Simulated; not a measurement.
```cif
data_la
_symmetry_space_group_name_H-M 'P 1'
_symmetry_Int_Tables_number 1
_cell_length_a 7.5000
_cell_length_b 7.5000
_cell_length_c 2.9197
_cell_angle_alpha 90.000
_cell_angle_beta 90.000
_cell_angle_gamma 90.000
_cell_volume 164.23
loop_
_atom_site_label
_atom_site_type_symbol
_atom_site_fract_x
_atom_site_fract_y
_atom_site_fract_z
_atom_site_occupancy
La1 La 0.50000 0.50000 0.00000 1
_calc_subject 'Stretching the linear La chain'
_calc_method 'DFT PBEsol, plane waves, PAW; relaxation of a chain's period (and 1 further level or step)'
_calc_program 'unnamed code'
_calc_settings_of_one_run 'cutoff 420 eV, 1×1×21 k-mesh, Fermi-Dirac occupations, smearing width 0.05 eV, collinear spin, starting moments 1 μB'
_calc_cost '11 runs, 5.4 min in all on 4 threads of Arm Neoverse V2, shared host (the runs of this entry)'
_calc_notes 'Values taken over the cell’s volume include its vacuum. The program’s warnings: seeded moment not kept. Spin-orbit coupling is left out. Spin-orbit coupling is left out, which matters for the bands of heavy atoms. No search over magnetic orders was made; another may lie lower. For the perfect chain only parallel moments were started; its antiparallel and spiral orders were not tested. The lead’s cell of one atom keeps the chain straight and evenly spaced; a zigzag or dimerised form may lie lower.'
_calc_relaxed_cell_length '2.920 Å'
_calc_conductance_at_period_x_0p88 '3.51 G₀'
_calc_conductance_at_period_x_1p0 '4.00 G₀'
_calc_conductance_at_period_x_1p13 '4.00 G₀'
_calc_conductance_at_period_x_1p3 '2.93 G₀'
_calc_absolute_moment_at_period_x_0p88 '0.185 μB'
_calc_absolute_moment_at_period_x_1p0 '0 μB'
_calc_absolute_moment_at_period_x_1p3 '1.97 μB'
```

[Logs are printed without paths, hosts, clocks, repeated set-up lines and the standing remarks that a program may print on its own settings, such as how far it seeks lower states.]

[Hosts, paths, dates, database ids (printed as entryN), source tags and the programs' standing remarks are cut or masked in the printed files.]
